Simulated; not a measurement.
# λ, α²F and ρ(T) of HfSc in the Bh ordering

Question: is the lattice of HfSc in the Bh ordering stable, and if so, what are its coupling constant and resistivity?

Program: an electronic-structure code. Level of theory: DFT PBEsol, scalar-relativistic, plane waves, PAW. Results are calculated unless marked as measured.

The structure was built from a prototype and need not be the compound's stable phase.

## (1) Starting point

The structure is hexagonal, space group P-6m2 (No. 187). Conventional cell: a = 3.226 Å, b = 3.226 Å, c = 5.268 Å, α = 90.00°, β = 90.00°, γ = 120.00°. Nearest to Hf lie 6 Hf at 3.23 Å and 6 Sc at 3.23 Å. Sc has 6 Sc at 3.23 Å and 6 Hf at 3.23 Å nearest. Farther neighbours are not listed.

## (2) Relaxation

Lattice constant and positions set the bands and the force constants, so the cell is relaxed first.

File input.yaml:

```yaml
crystal:
  lattice:
    - [3.22595, 0.0, 0.0]
    - [-1.61297, 2.79375, 0.0]
    - [0.0, 0.0, 5.26797]
  atoms:
    - { symbol: Hf, position: [0.33333333, 0.66666667, 0.25] }
    - { symbol: Sc, position: [0.66666667, 0.33333333, 0.75] }
kpoints:
  mp_grid: { grid: [12, 12, 6] }
hamiltonian:
  xc: pbesol
scf:
  occupations: { method: gaussian, width: 0.1 }
output:
  forces: true
  stress: true
  eigenvalues: true
relax:
  adjacent_minimum: "off"
  f_tol: 0.005
  max_steps: 80
  cell: { stress_tol: 0.05 }
```

The run is started by

```
dft run input.yaml --threads 4 --pin off --max-ram 8192MiB --backend cpu --events-out ev --progress --plain --runs-dir out
```

Numbers of over 12 decimals in the logs are rounded to 6 here.

Output:

```text
Engine: dft, aarch64-unknown-linux-gnu
Pseudopotentials: kind: paw
Pseudopotential: Hf, paw, valence charge 26, recommended cutoff 420 eV (normal), Hf.paw
Pseudopotential: Sc, paw, valence charge 11, recommended cutoff 420 eV (normal), Sc.paw
Functional definition: PBEsol
  exchange = pbesol_x
  correlation = pbesol_c
Crystal: 2 atoms, lattice volume = 47.478 Å³
Basis set: ecut = 420 eV, 941 PW (Γ), exchange–correlation on 48×48×72 points (8 copies of the dense FFT grid, shifted against one another)
Bands: 23, of which v1, the nominal top of the filled ones, is band 19 counted from 1 (18 counted from 0)
Symmetry: 12 space group operations
Space group: P-6m2 (ITA 187), of the structure as read, at distance tolerance 3.6e-5 Å
k-points: 76 of 864 (time reversal used)
Non-local potential: Hf, projectors of the file, l = 0: 3, l = 1: 2, l = 2: 2, l = 3: 3
Non-local potential: Sc, projectors of the file, l = 0: 3, l = 1: 2, l = 2: 3, l = 3: 1
PAW form: soft (Blöchl's): semilocal exchange-correlation on the pseudo side does not see the compensation charge
PAW frozen core: Hf, regenerated for the run's functional, and the local potential with it (the file was generated under x = pbe(κ = 0.804, μ = 0.219515), c = pbe(β = 0.066725))
PAW frozen core: Sc, regenerated for the run's functional, and the local potential with it (the file was generated under x = pbe(κ = 0.804, μ = 0.219515), c = pbe(β = 0.066725))
PAW one-centre angular grid: Hf, 590 points (default); XC on 64 Gauss nodes
PAW one-centre angular grid: Sc, 590 points (default); XC on 64 Gauss nodes
Initial density: superposition of atomic densities (neutral atoms: chi_scale 0, normalization atom), corrected by the library's trained network
Initial wavefunctions: pseudopotential atomic-orbital guess
Functional: x = pbesol(κ = 0.804, μ = 0.123457), c = pbesol(β = 0.046)
SCF iter   1: F=—  HF=-17709.319268 eV  |F-HF|=—  |Δ(HF+E_count)|=         —  Δρ=3.76e-3  dr2=5.45e-3  ethr=1.77e-3  ⟨swp⟩=3.4  Hψ=6005  notcnv=0
preconditioner: auto → Kerker (q_TF=auto, 2.617 Å⁻¹)  [metal: Δε(μ)=0.001 eV  Ē_g=17.514 eV  σ=0.100 eV  W_gap=0.01  n_scr=22 (ndim 8)  ℏωp=31.0 eV  f_vac=0.000  D(μ)=2.89/eV (n_scr^D=34)]
SCF iter   2: F=—  HF=-17709.318612 eV  |F-HF|=—  |Δ(HF+E_count)|=   6.56e-4  Δρ=2.01e-3  dr2=1.94e-3  ethr=1.47e-5  ⟨swp⟩=2.9  Hψ=3692  notcnv=0  defer=1
SCF iter   3: F=—  HF=-17709.318440 eV  |F-HF|=—  |Δ(HF+E_count)|=   1.72e-4  Δρ=6.56e-4  dr2=2.19e-4  ethr=5.23e-6  ⟨swp⟩=2.0  Hψ=2512  notcnv=0  defer=1
SCF iter   4: F=—  HF=-17709.318367 eV  |F-HF|=—  |Δ(HF+E_count)|=   7.33e-5  Δρ=2.60e-4  dr2=4.96e-5  ethr=5.91e-7  ⟨swp⟩=2.0  Hψ=3136  notcnv=0  defer=2
SCF iter   5: F=—  HF=-17709.318338 eV  |F-HF|=—  |Δ(HF+E_count)|=   2.94e-5  Δρ=1.27e-4  dr2=6.91e-6  ethr=1.34e-7  ⟨swp⟩=2.0  Hψ=2480  notcnv=0  defer=2
SCF iter   6: F=—  HF=-17709.318337 eV  |F-HF|=—  |Δ(HF+E_count)|=   1.07e-6  Δρ=3.34e-5  dr2=5.23e-7  ethr=1.87e-8  ⟨swp⟩=2.0  Hψ=3137  notcnv=0  defer=2
SCF iter   7: F=-17709.318337 eV  HF=-17709.318337 eV  |F-HF|=2.03e-8  |Δ(HF+E_count)|=   1.02e-7  Δρ=5.90e-6  dr2=2.02e-8  ethr=2.70e-10  ⟨swp⟩=5.4  Hψ=6980  notcnv=0
SCF 1 converged in 7 iterations: F = -17709.318337 eV  dr2 = 2.02e-8
  greatest PAW one-centre occupation: 0.998 electrons in one spin orbital (limit 2), on the Hf atom at site 0 (counted from 0), in its partial waves of l = 0
relax step   1: F+E_penalty+E_count = -17709.31833651 eV  Δ(F+E_penalty+E_count) = +0.000e0 eV  max|allowed force component| = 1.850e-16 eV/Å  Δτ_max = 0.0000 Å  P = -4.818 GPa  Ω = 47.478 Å³  (7 SCF iters, dr2 threshold 1.00e-7 eV, accepted)
Crystal: 2 atoms, lattice volume = 43.240 Å³
Basis set: ecut = 420 eV, 845 PW (Γ), exchange–correlation on 48×48×72 points (8 copies of the dense FFT grid, shifted against one another)
Initial density: handed on by an earlier stage of this run
Initial wavefunctions: those handed on with the density
iter 1 solved again at ethr=3.04e-6 eV; its pass at ethr=3.10e-3 eV (dr2=1.13e-3 eV) is discarded
SCF iter   1: F=—  HF=-17709.367954 eV  |F-HF|=—  |Δ(HF+E_count)|=         —  Δρ=2.10e-3  dr2=1.36e-3  ethr=3.04e-6  ⟨swp⟩=2.0  Hψ=11911  notcnv=0
preconditioner: auto → Kerker (q_TF=auto, 2.658 Å⁻¹)  [metal: Δε(μ)=0.038 eV  Ē_g=17.484 eV  σ=0.100 eV  W_gap=0.21  n_scr=22 (ndim 8)  ℏωp=32.4 eV  f_vac=0.000  D(μ)=2.63/eV (n_scr^D=22)]
SCF iter   2: F=—  HF=-17709.367985 eV  |F-HF|=—  |Δ(HF+E_count)|=   3.13e-5  Δρ=1.00e-3  dr2=2.42e-4  ethr=3.04e-6  ⟨swp⟩=2.0  Hψ=3125  notcnv=0
SCF iter   3: F=—  HF=-17709.368051 eV  |F-HF|=—  |Δ(HF+E_count)|=   6.52e-5  Δρ=5.83e-4  dr2=1.06e-4  ethr=6.55e-7  ⟨swp⟩=2.0  Hψ=2796  notcnv=0
SCF iter   4: F=—  HF=-17709.368073 eV  |F-HF|=—  |Δ(HF+E_count)|=   2.24e-5  Δρ=1.82e-4  dr2=1.20e-5  ethr=2.85e-7  ⟨swp⟩=2.0  Hψ=3145  notcnv=0
SCF iter   5: F=—  HF=-17709.368069 eV  |F-HF|=—  |Δ(HF+E_count)|=   3.77e-6  Δρ=2.40e-5  dr2=2.48e-7  ethr=3.23e-8  ⟨swp⟩=2.0  Hψ=3139  notcnv=0
SCF iter   6: F=-17709.368069 eV  HF=-17709.368069 eV  |F-HF|=5.95e-8  |Δ(HF+E_count)|=   6.70e-8  Δρ=1.04e-5  dr2=8.50e-8  ethr=5.41e-10  ⟨swp⟩=6.1  Hψ=8291  notcnv=0
SCF 2 converged in 6 iterations: F = -17709.368069 eV  dr2 = 8.50e-8
relax step   2: F+E_penalty+E_count = -17709.36806930 eV  Δ(F+E_penalty+E_count) = -4.973e-2 eV  max|allowed force component| = 1.665e-16 eV/Å  Δτ_max = 0.0000 Å  P = +2.556 GPa  Ω = 43.240 Å³  energy of the carried Pulay correction = +6.387e-4 eV  (6 SCF iters, dr2 threshold 2.00e-7 eV, accepted)
Crystal: 2 atoms, lattice volume = 44.533 Å³
Basis set: ecut = 420 eV, 881 PW (Γ), exchange–correlation on 48×48×72 points (8 copies of the dense FFT grid, shifted against one another)
iter 1 solved again at ethr=2.18e-7 eV; its pass at ethr=3.10e-3 eV (dr2=8.08e-5 eV) is discarded
SCF iter   1: F=—  HF=-17709.378398 eV  |F-HF|=—  |Δ(HF+E_count)|=         —  Δρ=6.25e-4  dr2=8.80e-5  ethr=2.18e-7  ⟨swp⟩=2.5  Hψ=12045  notcnv=0
preconditioner: auto → Kerker (q_TF=auto, 2.645 Å⁻¹)  [metal: Δε(μ)=0.016 eV  Ē_g=17.535 eV  σ=0.100 eV  W_gap=0.09  n_scr=22 (ndim 8)  ℏωp=32.0 eV  f_vac=0.000  D(μ)=2.64/eV (n_scr^D=22)]
SCF iter   2: F=—  HF=-17709.378391 eV  |F-HF|=—  |Δ(HF+E_count)|=   7.74e-6  Δρ=3.03e-4  dr2=2.55e-5  ethr=2.18e-7  ⟨swp⟩=2.0  Hψ=3113  notcnv=0
SCF iter   3: F=—  HF=-17709.378403 eV  |F-HF|=—  |Δ(HF+E_count)|=   1.20e-5  Δρ=1.52e-4  dr2=7.61e-6  ethr=6.89e-8  ⟨swp⟩=2.0  Hψ=3108  notcnv=0
SCF iter   4: F=—  HF=-17709.378403 eV  |F-HF|=—  |Δ(HF+E_count)|=   7.93e-7  Δρ=6.47e-5  dr2=1.87e-6  ethr=2.06e-8  ⟨swp⟩=2.0  Hψ=3141  notcnv=0
SCF iter   5: F=—  HF=-17709.378403 eV  |F-HF|=—  |Δ(HF+E_count)|=   3.73e-7  Δρ=2.33e-5  dr2=2.15e-7  ethr=5.06e-9  ⟨swp⟩=1.9  Hψ=1875  notcnv=0
SCF iter   6: F=-17709.378403 eV  HF=-17709.378403 eV  |F-HF|=3.34e-9  |Δ(HF+E_count)|=   2.46e-8  Δρ=5.96e-6  dr2=1.36e-8  ethr=5.41e-10  ⟨swp⟩=5.1  Hψ=6877  notcnv=0
SCF 3 converged in 6 iterations: F = -17709.378403 eV  dr2 = 1.36e-8
relax step   3: F+E_penalty+E_count = -17709.37840308 eV  Δ(F+E_penalty+E_count) = -1.033e-2 eV  max|allowed force component| = 1.295e-16 eV/Å  Δτ_max = 0.0000 Å  P = -0.067 GPa  Ω = 44.533 Å³  energy of the carried Pulay correction = +4.313e-4 eV  (6 SCF iters, dr2 threshold 2.00e-7 eV, accepted)
[...]
relax step   4: F+E_penalty+E_count = -17709.37871573 eV  Δ(F+E_penalty+E_count) = -3.126e-4 eV  max|allowed force component| = 1.295e-16 eV/Å  Δτ_max = 0.0000 Å  P = -0.008 GPa  Ω = 44.499 Å³  energy of the carried Pulay correction = +4.344e-4 eV  (4 SCF iters, dr2 threshold 2.00e-7 eV, accepted)
[...]
relax step   5: F+E_penalty+E_count = -17709.37872383 eV  Δ(F+E_penalty+E_count) = -8.104e-6 eV  max|allowed force component| = 7.401e-17 eV/Å  Δτ_max = 0.0000 Å  P = +0.000 GPa  Ω = 44.494 Å³  energy of the carried Pulay correction = +4.348e-4 eV  (4 SCF iters, dr2 threshold 1.26e-8 eV, accepted)
Initial wavefunctions: pseudopotential atomic-orbital guess (no wavefunctions were taken with the density)
iter 1 solved again at ethr=3.15e-9 eV; its pass at ethr=3.10e-3 eV (dr2=1.16e-6 eV) is discarded
SCF iter   1: F=—  HF=-17709.378284 eV  |F-HF|=—  |Δ(HF+E_count)|=         —  Δρ=6.93e-5  dr2=2.86e-7  ethr=3.15e-9  ⟨swp⟩=3.2  Hψ=11915  notcnv=0
SCF iter   2: F=—  HF=-17709.378272 eV  |F-HF|=—  |Δ(HF+E_count)|=   1.12e-5  Δρ=4.73e-5  dr2=4.84e-7  ethr=7.73e-10  ⟨swp⟩=3.0  Hψ=3649  notcnv=0
SCF iter   3: F=—  HF=-17709.378272 eV  |F-HF|=—  |Δ(HF+E_count)|=   8.16e-8  Δρ=2.63e-5  dr2=9.45e-8  ethr=7.73e-10  ⟨swp⟩=2.0  Hψ=2984  notcnv=0
SCF iter   4: F=—  HF=-17709.378272 eV  |F-HF|=—  |Δ(HF+E_count)|=   3.43e-9  Δρ=8.00e-6  dr2=1.59e-8  ethr=2.55e-10  ⟨swp⟩=2.7  Hψ=2756  notcnv=0
SCF iter   5: F=—  HF=-17709.378272 eV  |F-HF|=—  |Δ(HF+E_count)|=   2.22e-9  Δρ=1.20e-6  dr2=2.81e-10  ethr=4.30e-11  ⟨swp⟩=2.2  Hψ=2730  notcnv=0
SCF iter   6: F=—  HF=-17709.378272 eV  |F-HF|=—  |Δ(HF+E_count)|=  4.66e-10  Δρ=3.63e-7  dr2=5.91e-11  ethr=1.00e-12  ⟨swp⟩=2.0  Hψ=3156  notcnv=0
SCF iter   7: F=-17709.378272 eV  HF=-17709.378272 eV  |F-HF|=3.64e-12  |Δ(HF+E_count)|=  1.82e-11  Δρ=5.82e-8  dr2=1.76e-12  ethr=1.00e-12  ⟨swp⟩=5.7  Hψ=7744  notcnv=0
SCF 6 converged in 7 iterations: F = -17709.378272 eV  dr2 = 1.76e-12
relax step   6: F+E_penalty+E_count = -17709.37827242 eV  Δ(F+E_penalty+E_count) = +4.514e-4 eV  max|allowed force component| = 5.551e-17 eV/Å  Δτ_max = 0.0000 Å  P = +0.001 GPa  Ω = 44.494 Å³  stress off target by 1.06e-3 GPa  SCF on the basis re-selected at this cell (its energy is not comparable with the rows above)  (7 SCF iters)
basis re-selected at this cell: Δ(F+E_penalty+E_count) = +4.514e-4 eV, ΔP = +0.001 GPa vs the last step (what re-selecting the basis moved, of the pressure what is left beyond the Pulay correction that the steps carried, after the strain that the cell walked since its last selection, with what the two solves' SCF thresholds leave and, on support functions, any second-order correction that the steps lacked; it is no m [...]
SCF converged after 7 iterations
Free energy (F): -17709.378272 eV
Harris-Foulkes:  -17709.378272 eV  (|F-HF|=3.64e-12)
Internal energy: -17709.365270 eV  (E = F + TS)
E sigma→0 (E₀):  -17709.371771 eV
Entropy (-TS):   -0.013002 eV (-6.501 meV/atom)
Fermi energy:    14.973361 eV
--- Per-component energies (eV) ---
  E_band       = -188.284938
  E_kinetic    = 686.342020
  E_local      = -6775.733857  (includes V_loc(G=0)·N_el)
  E_nonlocal   = -1154.363334
  E_hartree    = 3073.767922
  E_xc         = -401.300870
  E_vxc        = -394.773800  (∫ρ·V_xc dr)
  E_paw        = -7739.485741  (= ΣΔE_a)
  E_vpaw       = 1302.708148  (= ΣTr[D̂ρ^β])
  E_aug_tail   = 0.000009  (compensation charges beyond the density's cutoff)
  E_ewald      = -5399.971537
  E_core_change = 1.380117  (= ΣΔE_core)
  E_smearing   = -0.013002  (= −TS)
  E_closure    = -0.000000  (closes the sum)
  Σ components = -17709.378272   (vs F -17709.378272, Δ=0.00e0)
--- Forces (eV/Å), atoms counted from 1 ---
  atom   1  Hf    -0.00000000    -0.00000000     0.00000000
  atom   2  Sc     0.00000000     0.00000000    -0.00000000
  max |Σ_I F_I| component: 1.16e-18 eV/Å
--- Stress (GPa, compression-positive) ---
        0.001061       0.000000       0.000000
       -0.000000       0.001061      -0.000000
        0.000000      -0.000000       0.000887
  P = ⅓ Tr σ = 0.0010 GPa (0.010 kbar)
--- Band table (eV; the first three rows and the last of 76) ---
  k-point 0: bands = [... 15 lower, 8.6491, 12.3890, 15.8717, 16.5460, 16.5460, 16.8757, 17.2256, 17.2256]
  k-point 1: bands = [... 15 lower, 8.8561, 12.2548, 15.6250, 16.4338, 16.4338, 16.7049, 17.0705, 17.0705]
  k-point 2: bands = [... 15 lower, 9.3995, 11.7766, 15.3732, 16.2911, 16.3313, 16.3313, 16.7632, 16.7632]
  k-point 75: bands = [... 15 lower, 14.0233, 14.1437, 14.1714, 14.2390, 15.0211, 15.3726, 17.6297, 17.7116]
--- Relaxed structure (5 steps of the walk, 5 accepted, 1 SCFs on fresh bases) ---
  F+E_penalty+E_count = -17709.37827242 eV   max|allowed force component| = 5.551e-17 eV/Å   (the final SCF, on the basis selected at the relaxed cell)
  cell:  # Å, volume = 44.4944 Å³
    - [3.197453, -2.8612534006278763e-6, 0.0]
    - [-1.598724, 2.769077, 0.0]
    - [0.0, 0.0, 5.025350]
  atoms:
    - { symbol: Hf, position: [0.333333, 0.666667, 0.25] }
    - { symbol: Sc, position: [0.666667, 0.333333, 0.75] }
```

Run time: 12 s. Hardware: 4 threads of Arm Neoverse V2, shared host; peak memory 0.46 GiB; 47 s of CPU time.

Step by step:

```
step  energy less that of the first step (eV)  largest force component (eV/Å)  pressure (GPa)  volume (Å³)
   1                                   0.0000                          0.0000           -4.82        47.48
   2                                  -0.0497                          0.0000            2.56        43.24
   3                                  -0.0601                          0.0000           -0.07        44.53
   4                                  -0.0604                          0.0000           -0.01        44.50
   5                                  -0.0604                          0.0000            0.00        44.49
  6*                                  -0.0599                          0.0000            0.00        44.49
```

Relaxation steps marked * repeat the geometry before them on a plane-wave basis chosen anew for their cell, so energy and pressure can jump there.

The run keeps the 12 symmetry operations that it works with, so distortions that break them were not tested.

```
conventional cell, symmetrised  before  after  change
                         a (Å)   3.226  3.197  -0.9 %
                         b (Å)   3.226  3.197  -0.9 %
                         c (Å)   5.268  5.025  -4.6 %
              volume (Å³/atom)   23.74  22.25  -6.3 %
```

The relaxed structure:

```cif
data_structure
_symmetry_space_group_name_H-M 'P 1'
_symmetry_Int_Tables_number 1
_cell_length_a 3.1975
_cell_length_b 3.1975
_cell_length_c 5.0253
_cell_angle_alpha 90.000
_cell_angle_beta 90.000
_cell_angle_gamma 120.000
_cell_volume 44.49
loop_
_atom_site_label
_atom_site_type_symbol
_atom_site_fract_x
_atom_site_fract_y
_atom_site_fract_z
_atom_site_occupancy
Hf1 Hf 0.33333 0.66667 0.25000 1
Sc2 Sc 0.66667 0.33333 0.75000 1
```

Numbers from this step:

* pressure: 0.001003 GPa
* volume per atom: 22.25 Å³
* metallic on mesh: yes
* gap on the k-mesh: 0 eV

The largest force is now zero by symmetry and the largest stress component 0.0011 GPa.

## (3) Relaxing tightly for phonons

No force is left; the cell is relaxed once more with another smearing and tight thresholds.

input.yaml, the sections that differ from step 2:

```yaml
crystal:
  lattice:
    - [3.1974533368, -2.8613e-06, 0.0]
    - [-1.5987241905, 2.7690772477, 0.0]
    - [0.0, 0.0, 5.0253497726]
  atoms:
    - { symbol: Hf, position: [0.3333333333, 0.6666666667, 0.25] }
    - { symbol: Sc, position: [0.6666666667, 0.3333333333, 0.75] }
scf:
  occupations: { method: methfessel_paxton, width: 0.2 }
relax:
  adjacent_minimum: "off"
  f_tol: 0.001
  max_steps: 60
  cell: { stress_tol: 0.01 }
# kpoints, hamiltonian, output: as in step 2
```

Output:

```text
[the first part of the log is left out]
  E_xc         = -401.302321
  E_vxc        = -394.775447  (∫ρ·V_xc dr)
  E_paw        = -7739.486662  (= ΣΔE_a)
  E_vpaw       = 1302.705450  (= ΣTr[D̂ρ^β])
  E_aug_tail   = 0.000009  (compensation charges beyond the density's cutoff)
  E_ewald      = -5400.360971
  E_core_change = 1.380117  (= ΣΔE_core)
  E_smearing   = -0.001293  (= −TS)
  E_closure    = 0.000000  (closes the sum)
  Σ components = -17709.371863   (vs F -17709.371863, Δ=0.00e0)
[...]
--- Stress (GPa, compression-positive) ---
       -0.003301      -0.000000       0.000000
        0.000000      -0.003301       0.000000
        0.000000       0.000000      -0.001698
  P = ⅓ Tr σ = -0.0028 GPa (-0.028 kbar)
--- Band table (eV; the first three rows and the last of 76) ---
[...]
--- Relaxed structure (3 steps of the walk, 3 accepted, 1 SCFs on fresh bases) ---
[...]
cell:  # Å, volume = 44.4906 Å³
    - [3.197839, -2.861610991261004e-6, 0.0]
    - [-1.598917, 2.769411, 0.0]
    - [0.0, 0.0, 5.023709]
  atoms:
    - { symbol: Hf, position: [0.333333, 0.666667, 0.25] }
    - { symbol: Sc, position: [0.666667, 0.333333, 0.750000] }
```

Run time: 7.5 s. Hardware: 4 threads; peak memory 0.45 GiB; 28 s of CPU time.

Little changed from the start: no atom moved by 0.005 Å and no cell edge by 0.1 %.

Numbers from this step:

```
pressure : -0.002767 GPa
```

The largest force is now zero by symmetry and the largest stress component 0.0033 GPa, small enough for phonons.

(Part 1 of 4 ends here.)

[Logs are printed without paths, hosts, clocks, repeated set-up lines and the standing remarks that a program may print on its own settings, such as how far it seeks lower states.]

[Hosts, paths, dates, database ids (printed as entryN), source tags and the programs' standing remarks are cut or masked in the printed files.]
